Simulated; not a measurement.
# Stack of 1T-CoCl2 under 1T-VTe2, shifted by two thirds of the diagonal in a perpendicular field, part 4 of 4

Aim: how the stack of 1T-CoCl2 under 1T-VTe2, shifted by two thirds of the diagonal screens a field along its normal, and what the field does to its bands. A positive field points along +c.

Plane-wave DFT, PBEsol+U-D3(BJ), built-in PAW.

So far. Step 8 (Response, atoms held): The induced dipole is that of a conductor 11.84 Å thick. Step 9 (Relaxing in the field, field 0.1 V/Å): The dipole is 0.0843 e·Å, 0.0704 e·Å from its value without field.

## (10) Relaxing in the field, field -0.1 V/Å

The opposite sign, again from the field-free geometry; the difference of the two cancels what relaxes without a field.

input.yaml

```yaml
crystal:
  lattice:
    - [3.5029470631, 0.0, 0.0]
    - [-1.7514735316, 3.0336411448, 0.0]
    - [0.0, 0.0, 27.8099955276]
  atoms:
    - { symbol: Cl, position: [0.6666666667, 0.3333333333, 0.3236246475], spin: 0.14 }
    - { symbol: Co, position: [0.0, 0.0, 0.3708193523], spin: 2.56 }
    - { symbol: Cl, position: [0.3333333333, 0.6666666667, 0.4182406421], spin: 0.13 }
    - { symbol: Te, position: [0.3333333333, 0.6666666667, 0.5479788118], spin: -0.12 }
    - { symbol: V, position: [0.6666666667, 0.3333333333, 0.612120735], spin: 1.7 }
    - { symbol: Te, position: [0.0, 0.0, 0.6763753525], spin: -0.12 }
magnetization:
  spin_polarized: true
kpoints:
  mp_grid: { grid: [12, 12, 1] }
hamiltonian:
  xc: pbesol
  dispersion: d3bj
  hubbard:
    sites: [{ species: Co, l: d, u_eff: 3.0 }, { species: V, l: d, u_eff: 2.0 }]
scf:
  occupations: { method: fermi_dirac, width: 0.02585 }
  convergence: { dr2_threshold: 1.0e-10 }
efield:
  axis: 3
  dipole_correction: true
  ramp_position: 0.9669
  ramp_width: 0.0791
  amplitude: -0.1
relax:
  f_tol: 0.001
  max_steps: 60
output:
  write_potential: true
  write_density: true
  volumetric_format: npy
```

On the command line:

```sh
$ dft run input.yaml --threads 4 --pin off --max-ram 12288MiB --backend cpu --events-out ev --progress --plain --runs-dir out
```

Numbers of over 12 decimals in the logs are rounded to 6 here.

What it wrote:

```text
[...]
Crystal: 6 atoms, lattice volume = 295.528 Å³
Basis set: ecut = 420 eV, 5715 PW (Γ), exchange–correlation on 48×48×384 points (8 copies of the dense FFT grid, shifted against one another)
Bands: 49, of which v1, the nominal top of the filled ones, is band 38 counted from 1 (37 counted from 0)
Symmetry: 6 space group operations
[...]
F+E_penalty+E_count = -23904.16987531 eV   max|allowed force component| = 7.800e-5 eV/Å
  atoms:
    - { symbol: Cl, position: [0.666667, 0.333333, 0.323567] }
    - { symbol: Co, position: [0, 0, 0.370724] }
    - { symbol: Cl, position: [0.333333, 0.666667, 0.418161] }
    - { symbol: Te, position: [0.333333, 0.666667, 0.548031] }
    - { symbol: V, position: [0.666667, 0.333333, 0.612202] }
    - { symbol: Te, position: [0, 0, 0.676475] }
[key lines of the parts left out:]
SCF converged after 9 iterations
Magnetization: 4.5776 μB (40.2888 up, 35.7112 down)
Free energy (F): -23904.169875 eV
Fermi energy:    1.569664 eV
Dipole field:    D = -0.034071 V/Å  (p = -0.055645 e·Å, saw-weighted, corrected)
```

Elapsed: 10 min, on 4 threads of Arm Neoverse V1, shared host; peak memory 2.8 GiB; 40 min of CPU time.

No atom moved by 0.005 Å in the relaxation.

Numbers from this step:

```
energy at zero smearing : -23904.1667 eV
total moment            : 4.578 μB
site moments            : 0.1388, 2.562, 0.1352, -0.1163, 1.717, -0.1197 μB
dipole along the normal : -0.05565 e·Å
```

The relaxation took 6 steps and lowered the energy by 9.6e-6 eV; the largest force on the free atoms ends at 7.8e-5 eV/Å.

The dipole is -0.0556 e·Å, -0.0695 e·Å from its value without field.

## (11) Response, atoms relaxed

This step: plane-wave DFT, PBEsol+U-D3(BJ), built-in PAW; response to a field along the normal, atoms relaxed.

The same analysis on the two relaxed runs holds the ionic part too; their mesh is coarser, so small differences from the held value can come from that.

Numbers from this step:

```yaml
equivalent_conductor_thickness_p_eps_0ae: 11.92 Å
distance_between_the_outer_atoms: 9.814 Å
```

Dipole of the cell against applied field:

| applied field (V/Å) | dipole of the cell (e·Å) |
| --- | --- |
| -0.1000 | -0.0556 |
| 0.1000 | 0.0843 |

Table of total moment by applied field:

| applied field (V/Å) | total moment (μB) |
| --- | --- |
| -0.1000 | 4.58 |
| 0.1000 | 4.56 |

Local field over the applied field, running mean. From the potentials at -0.1 and 0.1 V/Å; running mean over 2.5 Å. Local field over applied field against z:

z (Å), local field over applied field and a bar from the least value:
```
      4.5      1.000 ##############################
      5.0      0.999 ##############################
      5.5      0.995 ##############################
      6.0      0.984 ##############################
      6.5      0.946 #############################
      7.0      0.833 ##########################
      7.5      0.717 ######################
      8.0      0.635 ####################
      8.5      0.533 #################
      9.0      0.270 ##########
      9.5      0.058 #####
     10.0      0.003 ###
     10.5     -0.051 ##
     11.0     -0.114 
     11.5     -0.029 ##
     12.0      0.095 ######
     12.5      0.067 #####
     13.0     -0.002 ###
     13.5     -0.013 ###
     14.0      0.001 ###
     14.5      0.000 ###
     15.0      0.007 ###
     15.5      0.011 ###
     16.0      0.011 ###
     16.5      0.039 ####
     17.0      0.018 ####
     17.5      0.009 ###
     18.0      0.035 ####
     18.5      0.036 ####
     19.0      0.104 ######
     19.5      0.269 ##########
     20.0      0.447 ###############
     20.5      0.613 ####################
     21.0      0.796 #########################
     21.5      0.902 ###########################
     22.0      0.960 #############################
     22.5      0.985 ##############################
     23.0      0.995 ##############################
     23.5      0.998 ##############################
```

Electrons, planar mean, per unit field. The induced electron density by z:

z (Å), induced electron density (e/Å³ per V/Å) and a bar from the least value:
```
      5.0     0.0000 ################
      5.5     0.0000 ################
      6.0     0.0001 ################
      6.5     0.0002 ################
      7.0     0.0007 ################
      7.5     0.0023 ################
      8.0     0.0060 #################
      8.5     0.0068 #################
      9.0     0.0005 ################
      9.5    -0.0118 #############
     10.0    -0.0684 
     10.5     0.0627 ##############################
     11.0     0.0164 ###################
     11.5     0.0016 ################
     12.0    -0.0012 ###############
     12.5    -0.0020 ###############
     13.0    -0.0004 ################
     13.5     0.0001 ################
     14.0     0.0006 ################
     14.5     0.0017 ################
     15.0     0.0042 #################
     15.5    -0.0046 ###############
     16.0    -0.0011 ###############
     16.5     0.0032 ################
     17.0    -0.0011 ###############
     17.5    -0.0032 ###############
     18.0    -0.0021 ###############
     18.5    -0.0068 ##############
     19.0     0.0038 #################
     19.5     0.0012 ################
     20.0    -0.0028 ###############
     20.5    -0.0025 ###############
     21.0    -0.0012 ###############
     21.5    -0.0005 ################
     22.0    -0.0002 ################
     22.5    -0.0001 ################
     23.0     0.0000 ################
     23.5     0.0000 ################
```

The induced dipole is that of a conductor 11.92 Å thick.

## (12) A changed input: scf.eigensolver.kind = "davidson"

This step: plane-wave DFT, PBEsol+U-D3(BJ), built-in PAW.

A run with a changed input: it repeats the earlier run at 0.1 V/Å with scf.eigensolver.kind to davidson.

Edit input.yaml of step 10 so:

```diff
@@ -15,3 +15,6 @@
 kpoints:
-  mp_grid: { grid: [12, 12, 1] }
+  mp_grid: { grid: [18, 18, 1] }
+  band_path:
+    path: [[0, 0, 0], [0.5, 0, 0], [0.33333333, 0.33333333, 0], [0, 0, 0]]
+    npoints: 16
 hamiltonian:
@@ -24,2 +27,3 @@
   convergence: { dr2_threshold: 1.0e-10 }
+  eigensolver: { kind: davidson }
 efield:
@@ -29,6 +33,3 @@
   ramp_width: 0.0791
-  amplitude: -0.1
-relax:
-  f_tol: 0.001
-  max_steps: 60
+  amplitude: 0.1
 output:
```

What it wrote:

```text
[...]
davidson cushion auto → off  (block headroom 8 ≥ Hubbard manifold empty extent 5; pin scf.eigensolver.cushion to override)
Crystal: 6 atoms, lattice volume = 295.528 Å³
Basis set: ecut = 420 eV, 5715 PW (Γ)
Bands: 49, of which v1, the nominal top of the filled ones, is band 38 counted from 1 (37 counted from 0)
Symmetry: 6 space group operations
k-points: 37 of 324 (time reversal used)
[...]
Starting moments: Σ|m| = 4.77 μB on 6 of 6 sites
[...]
SCF iter  35: F=-23904.175663 eV  HF=-23904.175663 eV  |F-HF|=1.71e-10  |Δ(HF+E_count)|=  5.09e-11  Δρ=4.18e-8 (↑4.18e-8 ↓2.99e-8)  dr2=9.45e-12  dr2_m=4.79e-13  M=4.550 μB ∫|m|=5.324 μB  ethr=1.96e-12 (applied; sched 1.00e-12)  p=0.084 e·Å  D=5.12e-2 V/Å  ΔV_dip=-1.42 eV  dr2_dipole=4.92e-13  V_vac-E_F(+/−)=5.39/4.32 eV  ⟨swp⟩=2.1  Hψ=6490  notcnv=0
[...]
SCF 1 converged in 35 iterations: F = -23904.175663 eV  dr2 = 9.45e-12
[...]
Symmetry: 2 space group operations
k-points: 91 of 324 (time reversal used)
[...]
SCF iter  11: F=-23904.176235 eV  HF=-23904.176235 eV  |F-HF|=4.00e-11  |Δ(HF+E_count)|=  5.09e-11  Δρ=3.66e-8 (↑1.97e-8 ↓3.66e-8)  dr2=1.74e-11  dr2_m=1.17e-12  M=4.546 μB ∫|m|=5.318 μB  ethr=1.92e-12 (applied; sched 1.00e-12)  p=0.084 e·Å  D=5.13e-2 V/Å  ΔV_dip=-1.43 eV  dr2_dipole=3.10e-12  V_vac-E_F(+/−)=5.39/4.32 eV  ⟨swp⟩=2.0  Hψ=15946  notcnv=0
[...]
SCF 2 converged in 11 iterations: F = -23904.176235 eV  dr2 = 1.74e-11
[...]
SCF converged after 35 iterations
Magnetization: 4.5500 μB (40.2750 up, 35.7250 down)
Absolute magnetization: 5.3266 μB (∫|ρ↑−ρ↓|, with the PAW one-centre terms)
[...]
Per-site moments (μB) at R_I (Å): [(0.135921, 0.994530), (2.554994, 0.994530), (0.134535, 0.995947), (-0.115907, 1.112382), (1.704170, 1.112382), (-0.119400, 1.113238)]
Free energy (F): -23904.175663 eV
[...]
Internal energy: -23904.169154 eV  (E = F + TS)
E sigma→0 (E₀):  -23904.172408 eV
Entropy (-TS):   -0.006509 eV (-1.085 meV/atom)
Fermi energy:    1.586414 eV
Dipole field:    D = 0.051213 V/Å  (p = 0.083641 e·Å, saw-weighted, corrected)
Work function:   not extracted (applied field tilts the vacuum); planar V_es + V_field profile in the machine report
[...]
--- Band table (eV; the first three rows and the last of 74) ---
  k-point 0 ↑: bands = [... 34 lower, -0.3531, -0.0740, -0.0740, 0.4931, 0.4931, 1.1793, 3.6597, 3.6597, ... 7 higher]
  k-point 1 ↑: bands = [... 34 lower, -0.4660, -0.0505, -0.0491, 0.4552, 0.5159, 1.1658, 3.3902, 3.6156, ... 7 higher]
  k-point 2 ↑: bands = [... 34 lower, -0.5147, -0.1106, 0.0236, 0.3494, 0.5576, 1.0991, 2.8139, 3.4802, ... 7 higher]
  k-point 36 ↓: bands = [... 34 lower, -0.3320, -0.2634, 1.6280, 2.4558, 2.4641, 3.9217, 4.0006, 4.0177, ... 7 higher]
Occupation matrices written to <dir>
```

Run time: 11 min. Hardware: 4 threads; peak memory 5 GiB.

Numbers from this step:

* energy at zero smearing: -23904.1724 eV
* total moment: 4.550 μB
* site moments: 0.1359, 2.555, 0.1345, -0.1159, 1.704, -0.1194 μB
* dipole along the normal: 0.08364 e·Å

Deep bands are left out, so band numbers here count from the lowest band kept and differ from the log's. The electronic bands at the labelled points (eV, zero at the Fermi level; # counts the bands kept):

| point | up #17 | up #18 | up #19 | up #20 | down #11 | down #13 | down #14 | down #15 |
| --- | --- | --- | --- | --- | --- | --- | --- | --- |
| Γ | -1.09 | -0.41 | 2.07 | 2.07 | -0.60 | 0.12 | 1.07 | 1.12 |
| halfway | -1.19 | -1.05 | 0.53 | 1.21 | -2.33 | -0.87 | 0.22 | 0.30 |
| M | -1.48 | -0.25 | -0.06 | 0.69 | -2.24 | -1.31 | -0.30 | 0.09 |
| halfway | -1.97 | -0.47 | -0.02 | 0.66 | -2.38 | -1.94 | -1.88 | 0.07 |
| K | -2.07 | -0.29 | -0.28 | 0.56 | -2.66 | -1.92 | -1.85 | 0.04 |
| halfway | -1.21 | -0.76 | 0.43 | 0.65 | -2.60 | -1.28 | -0.79 | 0.22 |
| Γ | -1.09 | -0.41 | 2.07 | 2.07 | -0.60 | 0.12 | 1.07 | 1.12 |

| quantity | this run | earlier run | difference |
| --- | --- | --- | --- |
| dipole along the normal (e·Å) | 0.08364 | 0.08364 | 2.8e-6 |
| total moment (μB) | 4.550 | 4.550 | -6.0e-7 |

Nothing in the table moves by 0.01 in its unit (for the dipole 0.5 % and 5e-5 e·Å). The run took 46 SCF cycles against 48.

Of the bands kept, 3 cross the Fermi level on this path, both spins counted.

## (13) The same run with other settings: accuracy = "high"

Another changed input: it repeats the earlier run at 0.1 V/Å with accuracy to high.

Edit input.yaml of step 12 so:

```diff
@@ -27,3 +27,2 @@
   convergence: { dr2_threshold: 1.0e-10 }
-  eigensolver: { kind: davidson }
 efield:
@@ -38 +37,2 @@
   volumetric_format: npy
+accuracy: high
```

What it wrote:

```text
[...]
Crystal: 6 atoms, lattice volume = 295.528 Å³
Basis set: ecut = 420 eV, 5715 PW (Γ)
Bands: 49, of which v1, the nominal top of the filled ones, is band 38 counted from 1 (37 counted from 0)
Symmetry: 6 space group operations
k-points: 37 of 324 (time reversal used)
[...]
Starting moments: Σ|m| = 4.77 μB on 6 of 6 sites
[...]
SCF iter   1: F=—  HF=-23903.495271 eV  |F-HF|=—  |Δ(HF+E_count)|=         —  Δρ=5.41e-2 (↑2.02e-2 ↓5.41e-2)  dr2=3.91e1  dr2_m=1.36e0  M=3.046 μB ∫|m|=3.838 μB  β_m=0.30  ethr=3.10e-3  p=0.071 e·Å  D=4.35e-2 V/Å  ΔV_dip=-1.21 eV  dr2_dipole=1.31e1  V_vac-E_F(+/−)=7.50/6.21 eV  ⟨swp⟩=11.5  Hψ=18069  notcnv=0
[...]
SCF iter  39: F=-23904.175657 eV  HF=-23904.175657 eV  |F-HF|=3.64e-11  |Δ(HF+E_count)|=  4.73e-11  Δρ=2.56e-8 (↑2.21e-8 ↓2.56e-8)  dr2=7.08e-12  dr2_m=3.41e-13  M=4.550 μB ∫|m|=5.324 μB  ethr=1.00e-12  p=0.084 e·Å  D=5.12e-2 V/Å  ΔV_dip=-1.42 eV  dr2_dipole=1.87e-12  V_vac-E_F(+/−)=5.39/4.32 eV  ⟨swp⟩=13.9  Hψ=11316  notcnv=0
[...]
SCF 1 converged in 39 iterations: F = -23904.175657 eV  dr2 = 7.08e-12
[...]
Symmetry: 2 space group operations
k-points: 91 of 324 (time reversal used)
[...]
SCF iter  11: F=-23904.176229 eV  HF=-23904.176229 eV  |F-HF|=2.55e-11  |Δ(HF+E_count)|=  2.91e-11  Δρ=1.85e-8 (↑9.61e-9 ↓1.85e-8)  dr2=4.69e-12  dr2_m=2.34e-13  M=4.546 μB ∫|m|=5.318 μB  ethr=1.00e-12  p=0.084 e·Å  D=5.13e-2 V/Å  ΔV_dip=-1.43 eV  dr2_dipole=1.36e-12  V_vac-E_F(+/−)=5.39/4.32 eV  ⟨swp⟩=1.0  Hψ=18564  notcnv=0
[...]
SCF 2 converged in 11 iterations: F = -23904.176229 eV  dr2 = 4.69e-12
[...]
SCF converged after 39 iterations
Magnetization: 4.5500 μB (40.2750 up, 35.7250 down)
Absolute magnetization: 5.3267 μB (∫|ρ↑−ρ↓|, with the PAW one-centre terms)
[...]
Per-site moments (μB) at R_I (Å): [(0.135923, 0.994530), (2.554995, 0.994530), (0.134536, 0.995947), (-0.115906, 1.112382), (1.704165, 1.112382), (-0.119399, 1.113238)]
Free energy (F): -23904.175657 eV
[...]
Internal energy: -23904.169148 eV  (E = F + TS)
E sigma→0 (E₀):  -23904.172403 eV
Entropy (-TS):   -0.006509 eV (-1.085 meV/atom)
Fermi energy:    1.586411 eV
Dipole field:    D = 0.051214 V/Å  (p = 0.083643 e·Å, saw-weighted, corrected)
Work function:   not extracted (applied field tilts the vacuum); planar V_es + V_field profile in the machine report
[...]
--- Band table (eV; the first three rows and the last of 74) ---
  k-point 0 ↑: bands = [... 34 lower, -0.3531, -0.0740, -0.0740, 0.4931, 0.4931, 1.1793, 3.6597, 3.6597, ... 7 higher]
  k-point 1 ↑: bands = [... 34 lower, -0.4660, -0.0505, -0.0491, 0.4552, 0.5159, 1.1658, 3.3902, 3.6156, ... 7 higher]
  k-point 2 ↑: bands = [... 34 lower, -0.5147, -0.1107, 0.0236, 0.3494, 0.5576, 1.0991, 2.8139, 3.4802, ... 7 higher]
  k-point 36 ↓: bands = [... 34 lower, -0.3320, -0.2634, 1.6280, 2.4558, 2.4641, 3.9217, 4.0006, 4.0177, ... 7 higher]
Occupation matrices written to <dir>
```

Run time: 11 min. Hardware: 4 threads; peak memory 5.3 GiB.

Deep bands are left out, so band numbers here count from the lowest band kept and differ from the log's. Electronic bands along the path, in eV, zero at the Fermi level; # counts the bands kept:

(Unchanged from step 12.)

| quantity | this run | earlier run | difference |
| --- | --- | --- | --- |
| dipole along the normal (e·Å) | 0.08364 | 0.08364 | 4.5e-6 |
| total moment (μB) | 4.550 | 4.550 | 4.8e-7 |

Nothing in the table moves by 0.01 in its unit (for the dipole 0.5 % and 5e-5 e·Å). The run took 50 SCF cycles against 48.

Of the bands kept, 3 cross the Fermi level on this path, both spins counted.

## (14) Outcome

```
gap without field                             : none
work function, upper face                     : 4.78 eV
step between the vacuum levels                : -0.237 eV
equivalent conductor thickness, atoms held    : 11.8 Å
equivalent conductor thickness, atoms relaxed : 11.9 Å
```

The induced dipole equals that of a perfect conductor 11.84 Å thick, while the outer atoms lie 9.81 Å apart. The two faces differ: the vacuum level above lies 0.24 eV lower than the one below. Letting the atoms follow the field adds 0.07 Å to the equivalent conductor thickness: the ionic part of the response. There is no gap over 0.03 eV, with or without the field. The magnetic order is the one reached from the typed start; other orders were not compared. Spin-orbit coupling is left out, which matters for the bands of elements this heavy.

[Logs are printed without paths, hosts, clocks, repeated set-up lines and the standing remarks that a program may print on its own settings, such as how far it seeks lower states.]

[Hosts, paths, dates, database ids (printed as entryN), source tags and the programs' standing remarks are cut or masked in the printed files.]

[Maps of the electrostatic potential energy from the program leave out the sawtooth potential of an applied field or a dipole correction, so their vacuum need not be flat; planar profiles and work functions include it.]
